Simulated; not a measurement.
# LiSc3 (built on the sites of a database entry of LiAl3): phonon inputs changed

Which inputs matter for the phonons of LiSc3 (built on the sites of a database entry of LiAl3), and which break the run?

Program: an electronic-structure code. Level of theory: DFT PBEsol, scalar-relativistic, plane waves, PAW. Results are calculated unless marked as measured.

This is a report of a sequence of runs, with most program output left out.

The structure was built from a prototype and need not be the compound's stable phase.

## (1) The starting structure

The structure is cubic, space group Pm-3m (No. 221). The conventional cell has a = 4.476 Å, b = 4.476 Å, c = 4.476 Å, α = 90.00°, β = 90.00°, γ = 90.00°. Li has 12 Sc at 3.16 Å nearest. Nearest to Sc lie 4 Li at 3.16 Å and 8 Sc at 3.16 Å. Farther neighbours are not listed.

## (2) Zone-centre response

The cell comes from relaxations at this level that are not shown. The zone centre comes first: it holds the modes that light can see, as far as symmetry allows. No field response is asked, since the mesh shows no gap.

Input file input.yaml:

```yaml
crystal:
  lattice:
    - [4.4755295906, 0.0, 0.0]
    - [0.0, 4.4755295906, 0.0]
    - [0.0, 0.0, 4.4755295906]
  atoms:
    - { symbol: Li, position: [0.0, 0.0, 0.0] }
    - { symbol: Sc, position: [0.5, 0.5, 0.0] }
    - { symbol: Sc, position: [0.5, 0.0, 0.5] }
    - { symbol: Sc, position: [0.0, 0.5, 0.5] }
kpoints:
  mp_grid: { grid: [12, 12, 12] }
hamiltonian:
  xc: pbesol
scf:
  occupations: { method: methfessel_paxton, width: 0.2 }
output:
  eigenvalues: true
phonons:
  method: dfpt
```

Command:

```sh
> dft run input.yaml --threads 4 --pin off --max-ram 14336MiB --backend cpu --events-out ev --progress --plain --runs-dir out
```

Elapsed: 63 s, on 4 threads of Arm Neoverse V2, shared host; peak memory 2.8 GiB.

Numbers from this step:

| Item | Value |
| --- | --- |
| volume per atom | 22.41 Å³ |
| gap on the k-mesh | 0 eV |
| sum-rule residual before enforcement | 2.16e-5 eV/Å² |
| point group | m-3m |
| highest optical mode at the zone centre (no LO-TO term) | 320.2 cm⁻¹ |
| lowest optical zone-centre mode | 133.4 cm⁻¹ |

Patterns of degenerate modes are one choice out of their space. Modes at Γ, with each element's share of the kinetic energy:

```tsv
mode	frequency (cm⁻¹)	symmetry	Li %	Sc %
1	0.0	acoustic	5	95
2	0.0	acoustic	5	95
3	0.0	acoustic	5	95
4	133.4	T2u	0	100
5	133.4	T2u	0	100
6	133.4	T2u	0	100
7	236.5	T1u	0	100
8	236.5	T1u	0	100
9	236.5	T1u	0	100
10	320.2	T1u	95	5
11	320.2	T1u	95	5
12	320.2	T1u	95	5
```

Displacements in mode 5 (133.4 cm⁻¹), the largest set to 1:
```
Li1  0.00  0.00  0.00
Sc2 -0.10  0.00  0.00
Sc3  0.10  0.00  1.00
Sc4  0.00  0.00 -1.00
```

Displacements in mode 11 (320.2 cm⁻¹), the largest set to 1:
```
Li1  1.00  0.00  0.00
Sc2 -0.06  0.00  0.00
Sc3 -0.06  0.00  0.00
Sc4 -0.04  0.00  0.00
```

Before it was imposed, the acoustic sum rule was missed by 2.2e-5 eV/Å². Small misses are needed for a sound result but don't prove that mesh and cutoff are converged. The lowest optical mode is real, 133 cm⁻¹.

## (3) Phonons on a q mesh

Stability and thermal properties need the whole zone. Linear response on a 4×4×4 q mesh gives force constants as far as a supercell of that size would.

Changes to input.yaml since step 2:

```diff
@@ -20 +20,8 @@
   method: dfpt
+  qmesh: [4, 4, 4]
+  temperatures: { t_max: 1000, t_step: 50 }
+  qpath:
+    path:
+      - [[0.0, 0.0, 0.0], [0.0, 0.5, 0.0], [0.5, 0.5, 0.0], [0.0, 0.0, 0.0], [0.5, 0.5, 0.5], [0.0, 0.5, 0.0]]
+      - [[0.5, 0.5, 0.5], [0.5, 0.5, 0.0]]
+    npoints: 10
```

Run time: 28 min. Hardware: 4 threads; peak memory 8.5 GiB.

This step gave:

```yaml
sum_rule_residual_before_enforcement: 2.15e-5 eV/Å²
lowest_frequency_on_the_path: -127.3 cm⁻¹
highest_frequency_on_the_path_or_at_a_solved_wavevector: 320.2 cm⁻¹
lowest_mode_on_the_q_mesh_acoustic_modes_at_gamma_apart: -127.3 cm⁻¹
```

Frequencies (cm⁻¹) solved at each irreducible wavevector; negative means imaginary. Frequencies by wavevector, by row:

```tsv
q in reciprocal lattice units	star	mode 1	mode 2	mode 3	mode 4	mode 10	mode 11	mode 12
0 0 0	1	0	0	0	133.4	320.2	320.2	320.2
0 0 0.25	6	49.6	49.6	64.9	114.2	318.3	318.3	319.5
0 0 -0.5	3	87.8	87.8	102.8	106	317.7	317.7	317.9
0 0.25 0.25	12	-29.5	67	80.3	104.1	314.5	316.4	317.3
0 0.25 -0.5	12	-36.9	71.3	90.7	100.7	312.4	313.7	314.6
0 -0.5 -0.5	3	-61.1	93.4	93.4	101.2	309.8	310.8	310.8
0.25 0.25 0.25	8	-35.5	-35.5	-19.5	122.3	309.9	309.9	312.5
0.25 0.25 -0.5	12	-75.4	-48.2	-41.6	101.7	305.4	307.7	308.8
0.25 -0.5 -0.5	6	-99.1	-85.5	-85.5	101	301.9	302	302
-0.5 -0.5 -0.5	1	-127.3	-127.3	-127.3	100.2	294.1	294.1	294.1
```

Symmetry leaves 10 wavevectors to solve. The lowest mode among them, the acoustic zeros apart, lies at q = (-0.5, -0.5, -0.5) and is imaginary, 127.3i cm⁻¹, so the energy falls along it.

## (4) Test: Raman by displacements

The change under test: Raman by displacements. Against the base run the input also has a cap on SCF iterations.

input.yaml, the sections that differ from step 3:

```yaml
scf:
  occupations: { method: methfessel_paxton, width: 0.2 }
  max_iter: 60
phonons:
  method: fd
  supercell: [1, 1, 1]
  raman: true
# crystal, kpoints, hamiltonian, output: as in step 3
```

Run time: 0.02 s. Hardware: 4 threads; peak memory 0.031 GiB.

The program refused the input before any cycle.

The program's message: “Error: invalid value for `phonons.raman`: set with method: fd — Raman tensors are formed of the response to a field inside a basis, which finite displacements do not solve; remove raman or use method: …”

The fault put into the input: Raman tensors asked of finite displacements.

## (5) Test: SCF threshold 1e-07 eV

The change under test: SCF threshold 1e-07 eV. Left out, the threshold of a response run is 1e-10 eV or tighter, since second derivatives need a tighter ground state than energies do; the typed value is looser. Against the base run the input also has a 2×2×2 q mesh.

input.yaml, the sections that differ from step 4:

```yaml
scf:
  occupations: { method: methfessel_paxton, width: 0.2 }
  convergence: { dr2_threshold: 1.0e-07 }
phonons:
  method: dfpt
  qmesh: [2, 2, 2]
  temperatures: { t_max: 1000, t_step: 50 }
  qpath:
    path:
      - [[0.0, 0.0, 0.0], [0.0, 0.5, 0.0], [0.5, 0.5, 0.0], [0.0, 0.0, 0.0], [0.5, 0.5, 0.5], [0.0, 0.5, 0.0]]
      - [[0.5, 0.5, 0.5], [0.5, 0.5, 0.0]]
    npoints: 10
# crystal, kpoints, hamiltonian, output: as in step 4
```

Wall time 4 min (4 threads); peak memory 2.1 GiB.

The run was cut off at the time limit after its SCF cycle had converged; no result of it is taken.

The program's message: “Warning: RAYON”

## (6) What came out

| Quantity | Value |
| --- | --- |
| highest optical mode at the zone centre (no LO-TO term), base | 320 cm⁻¹ |
| lowest optical zone-centre mode, base | 133 cm⁻¹ |

**Reading.** With Raman by displacements the run was refused at the start: Raman tensors asked of finite displacements. With SCF threshold 1e-07 eV the run was stopped at its time limit after 240 s, which says nothing on the setting. The base run itself has imaginary modes: it ran to its end, but the structure is not a minimum. With no gap, or one that is small against the smearing, the frequencies hang on the k mesh and the smearing, most of all near Kohn anomalies. The starting cell was built on a prototype and not taken from a measurement, so the phase need not exist. These are harmonic frequencies at zero temperature: anharmonic shifts, linewidths and thermal expansion are left out.

[Logs are printed without paths, hosts, clocks, repeated set-up lines and the standing remarks that a program may print on its own settings, such as how far it seeks lower states.]

[Hosts, paths, dates, database ids (printed as entryN), source tags and the programs' standing remarks are cut or masked in the printed files.]
